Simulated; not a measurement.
AlGaAs2 (zincblende [001] superlattice) (P-4m2), computed twice by G0W0.

The structure was built from a prototype and need not be the compound's stable phase.

```cif
data_structure
_symmetry_space_group_name_H-M 'P 1'
_symmetry_Int_Tables_number 1
_cell_length_a 4.0130
_cell_length_b 4.0130
_cell_length_c 5.6531
_cell_angle_alpha 90.000
_cell_angle_beta 90.000
_cell_angle_gamma 90.000
_cell_volume 91.04
loop_
_atom_site_label
_atom_site_type_symbol
_atom_site_fract_x
_atom_site_fract_y
_atom_site_fract_z
_atom_site_occupancy
Ga1 Ga 0.00000 0.00000 0.12487 1
As2 As 0.50000 0.00000 0.37511 1
Al3 Al 0.50000 0.50000 0.62482 1
As4 As 0.00000 0.50000 0.87458 1
```

The structure was relaxed with PBEsol. The runs that relaxed it are not among those shown. PAW set soft_1, made with PBE.

The first (start PBEsol, 4×4×4 mesh, 271 empty bands, screening to 120 eV; 1 × NVIDIA H100 80GB HBM3 (shared by 6 runs) with 3 threads of AMD EPYC 7R13 (Zen 3), shared host) gave, on its mesh: starting gap 1.00 eV, G0W0 gap 1.78 eV, RPA ε∞ (mean) 19.41, 30 s.

Question: The second changes empty bands from 271 to 68 and screening cutoff (eV) from 120.0 to 48. What does it give?

It gave: starting gap 1.00 eV, G0W0 gap 1.62 eV, RPA ε∞ (mean) 19.83, 24 s. The G0W0 gap moves by −0.16 eV, +0.00 eV from the start and −0.16 eV from the correction.

Limits: not at the basis limit; no spin-orbit coupling; coarse k mesh.

[Paths, hosts, dates, memory and timing lines, banners, echoed tables and standing remarks are left out of the program output.]

[Logs are printed without paths, hosts, clocks, repeated set-up lines and the standing remarks that a program may print on its own settings, such as how far it seeks lower states.]

[Runs of the session that timed out or met a known fault of the program may be left out.]

[Cells called generated may have been cut or substituted from an entry of the Crystallography Open Database or the Materials Project.]

[Hosts, paths, dates, database ids (printed as entryN), source tags and the programs' standing remarks are cut or masked in the printed files.]
